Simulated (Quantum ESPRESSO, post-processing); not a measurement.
# CsCl (caesium chloride type): gap and tunnelling decay against the lattice constant, part 2 of 2

Aim: the equilibrium lattice constant of CsCl (caesium chloride type), and how gap and tunnelling decay along [001] change around it.

Quantum ESPRESSO 7.5; plane-wave DFT, PBE, GBRV ultrasoft pseudopotentials.

So far. Step 6 (Ground state, a = 4.14 Å): The run needed 7 iterations to bring the estimated error under 1e-09 Ry.

The structure was built from a prototype and need not be the compound's stable phase.

**9. Complex bands with pwcond.x, a = 4.264 Å (continued)**

K across = (0, 0) in the cell's reciprocal vectors; values within 0.0025 1/Å of each other count once, columns are sorted by size at each energy, a dash where no further value was kept. The Im kz of the slowest decaying states by energy, zero at the highest filled level of the SCF mesh:

```csv
energy (eV),decay 1 (Å⁻¹),decay 2 (Å⁻¹),decay 3 (Å⁻¹)
-1.08,0.171,0.621,0.712
-0.81,0.616,0.65,1.36
-0.54,0.555,0.61,1.32
-0.27,0.357,0.603,1.28
0.00,0.02,0.023,0.596
0.27,0.205,0.545,0.587
0.54,0.271,0.578,0.721
0.81,0.312,0.568,0.925
1.08,0.34,0.557,0.963
1.35,0.358,0.545,0.973
1.62,0.369,0.532,0.977
1.89,0.375,0.519,0.978
2.16,0.376,0.504,0.976
2.43,0.373,0.488,0.969
2.70,0.365,0.472,0.927
2.97,0.354,0.454,0.884
3.24,0.338,0.434,0.838
3.51,0.317,0.412,0.788
3.78,0.29,0.388,0.735
4.05,0.257,0.361,0.678
4.32,0.213,0.329,0.614
4.59,0.151,0.292,0.541
4.86,0.247,0.454,0.869
5.13,0.186,0.342,0.851
5.40,0.085,0.156,0.833
5.67,0.812,1.16,1.17
5.94,0.791,1.13,2.20
6.21,0.768,1.09,1.10
6.48,0.128,0.744,1.05
6.75,0.207,0.717,1.01
7.02,0.241,0.689,0.965
```

**10. SCF with pw.x, a = 4.389 Å**

The input, a4.scf.in:

```
&control
  prefix = 'a4.scf'
  outdir = './out'
  pseudo_dir = './pseudo'
  calculation = 'scf'
  tprnfor = .true.
/
&system
  ibrav = 0
  nat = 2
  ntyp = 2
  ecutwfc = 40
  ecutrho = 200
  occupations = 'fixed'
  nbnd = 12
/
&electrons
  conv_thr = 1e-09
  mixing_beta = 0.6
  electron_maxstep = 120
/
ATOMIC_SPECIES
  Cs  132.9055  cs_pbe_v1.uspp.F.UPF
  Cl  35.4500  cl_pbe_v1.4.uspp.F.UPF
CELL_PARAMETERS angstrom
  4.38900000000000 0.00000000000000 0.00000000000000
  0.00000000000000 4.38900000000000 0.00000000000000
  0.00000000000000 0.00000000000000 4.38900000000000
ATOMIC_POSITIONS crystal
  Cs  0.000000000000 0.000000000000 0.000000000000
  Cl  0.500000000000 0.500000000000 0.500000000000
K_POINTS automatic
  6 6 6 0 0 0
```

Launch:

```console
$ OMP_NUM_THREADS=1 mpirun -n 2 pw.x -nk 2 -in a4.scf.in > a4.scf.out
```

Wall time 5.8 s (2 MPI ranks of Intel Xeon Platinum 8488C (Sapphire Rapids), shared host); peak memory 0.21 GiB.

Numbers from this step:

```
free energy                          : -1314.8234 eV
valence top, on the run's zero       : 1.632 eV
conduction bottom, on the run's zero : 6.131 eV
gap by band count                    : 4.499 eV
```

**11. Complex band structure, a = 4.389 Å**

The input, a4.cbs.in:

```
&inputcond
  outdir = './out'
  prefixl = 'a4.scf'
  band_file = 'a4.cbs'
  ikind = 0
  ewind = 4.0
  epsproj = 1e-05
  nz1 = 7
  energy0 = 7.02
  denergy = -0.27
/
3
  0.00000000 0.00000000 1.00000000
  0.50000000 0.00000000 1.00000000
  0.50000000 0.50000000 1.00000000
31
```

Launch:

```console
$ OMP_NUM_THREADS=1 mpirun -n 2 pwcond.x -in a4.cbs.in > a4.cbs.out
```

The job ended after 66 s (2 MPI ranks; peak memory 0.15 GiB).

This step gave:

| Property | Result |
| --- | --- |
| peak of the smallest κ at the zone centre | 0.377 Å⁻¹ |
| energy of the peak at the zone centre | 1.89 eV |
| peak of the smallest κ at (1/2, 0) | 0.599 Å⁻¹ |
| peak of the smallest κ at (1/2, 1/2) | 0.441 Å⁻¹ |

K across = (0, 0) in the cell's reciprocal vectors; values within 0.0025 1/Å of each other count once, columns are sorted by size at each energy, a dash where no further value was kept. The Im kz of the slowest decaying states by energy, zero at the highest filled level of the SCF mesh:

| energy (eV) | decay 1 (Å⁻¹) | decay 2 (Å⁻¹) | decay 3 (Å⁻¹) |
| --- | --- | --- | --- |
| -1.08 | 0.26 | 0.64 | 0.767 |
| -0.81 | 0.634 | 0.709 | 1.33 |
| -0.27 | 0.447 | 0.62 | 1.24 |
| 0.00 | 0.049 | 0.144 | 0.612 |
| 0.54 | 0.284 | 0.593 | 0.835 |
| 0.81 | 0.323 | 0.582 | 0.953 |
| 1.35 | 0.365 | 0.558 | 0.977 |
| 1.62 | 0.374 | 0.545 | 0.98 |
| 1.89 | 0.377 | 0.532 | 0.98 |
| 2.43 | 0.368 | 0.501 | 0.972 |
| 2.70 | 0.356 | 0.484 | 0.931 |
| 3.24 | 0.317 | 0.447 | 0.841 |
| 3.51 | 0.289 | 0.425 | 0.792 |
| 4.05 | 0.204 | 0.372 | 0.682 |
| 4.32 | 0.132 | 0.34 | 0.618 |
| 4.59 | 0.302 | 0.545 | 0.876 |
| 5.13 | 0.192 | 0.345 | 0.84 |
| 5.40 | 0.085 | 0.154 | 0.82 |
| 5.94 | 0.775 | 1.08 | 1.09 |
| 6.21 | 0.75 | 1.05 | 1.05 |
| 6.75 | 0.05 | 0.235 | 0.694 |
| 7.02 | 0.14 | 0.261 | 0.663 |

**12. The series side by side**

Energy, gap and decay by lattice constant:

```csv
a (Å),energy over the lowest (eV a cell),gap on the mesh (eV),slowest κ at mid-gap (1/Å),at k across,peak of κ at the zone centre (1/Å)
3.892,0.217,5.15,0.378,the zone centre,0.379
4.016,0.064,5.32,0.377,the zone centre,0.378
4.140,0.001,5.22,0.373,the zone centre,0.376
4.264,0.000,4.84,0.373,the zone centre,0.376
4.389,0.044,4.50,0.373,the zone centre,0.377
```

**13. A check by hand**

Through 10 Å of barrier T ∝ exp(−2κd) is exp(−20 × 0.378) = 0.00052 at a = 3.892 Å and exp(−20 × 0.373) = 0.00058 at 4.389 Å, interfaces aside.

**14. Summary of results**

- lattice constant of least energy: 4.202 Å
- at a = 3.892 Å: gap, slowest decay at mid-gap: 5.15 eV, 0.378 1/Å
- at a = 4.016 Å: gap, slowest decay at mid-gap: 5.32 eV, 0.377 1/Å
- at a = 4.140 Å: gap, slowest decay at mid-gap: 5.22 eV, 0.373 1/Å
- at a = 4.264 Å: gap, slowest decay at mid-gap: 4.84 eV, 0.373 1/Å
- at a = 4.389 Å: gap, slowest decay at mid-gap: 4.50 eV, 0.373 1/Å

**Reading.** At a = 4.140 Å, the point nearest the energy minimum, the gap is 5.22 eV and the slowest state decays with κ = 0.373 1/Å at mid-gap (PBE, GBRV ultrasoft). A third-order Birch-Murnaghan fit puts the least energy at a = 4.202 Å. As the lattice grows from 3.89 to 4.39 Å the gap changes direction (5.15 to 4.50 eV) and the slowest decay at mid-gap falls (0.378 to 0.373 1/Å). Of the three points across the current, the slowest decay belongs to the zone centre throughout. In a two-band model κ at mid-gap is 0.5123 √(m* E_g/4) with m* in electron masses; the values here ask for m* of 0.41 to 0.47, while κ/E_g runs from 0.071 to 0.083 1/(Å eV). κ at mid-gap is interpolated between grid points. Where the gap is indirect this mass is a fitting number, not a band mass. The structure type is imposed. Only three points across the current were solved, and the gap is that of the SCF mesh. A semilocal gap is too small, and so are decay constants deep inside it. Spin-orbit coupling is left out; depending on the atoms that carry the levels of interest, it can split and shift them by tens to hundreds of meV.

[Logs are printed without paths, hosts, clocks, repeated set-up lines and the standing remarks that a program may print on its own settings, such as how far it seeks lower states.]

[Hosts, paths, dates, database ids (printed as entryN), source tags and the programs' standing remarks are cut or masked in the printed files.]

[Maps of the electrostatic potential energy from the unnamed code leave out the sawtooth potential of an applied field or a dipole correction, so their vacuum need not be flat; planar profiles and work functions include it.]
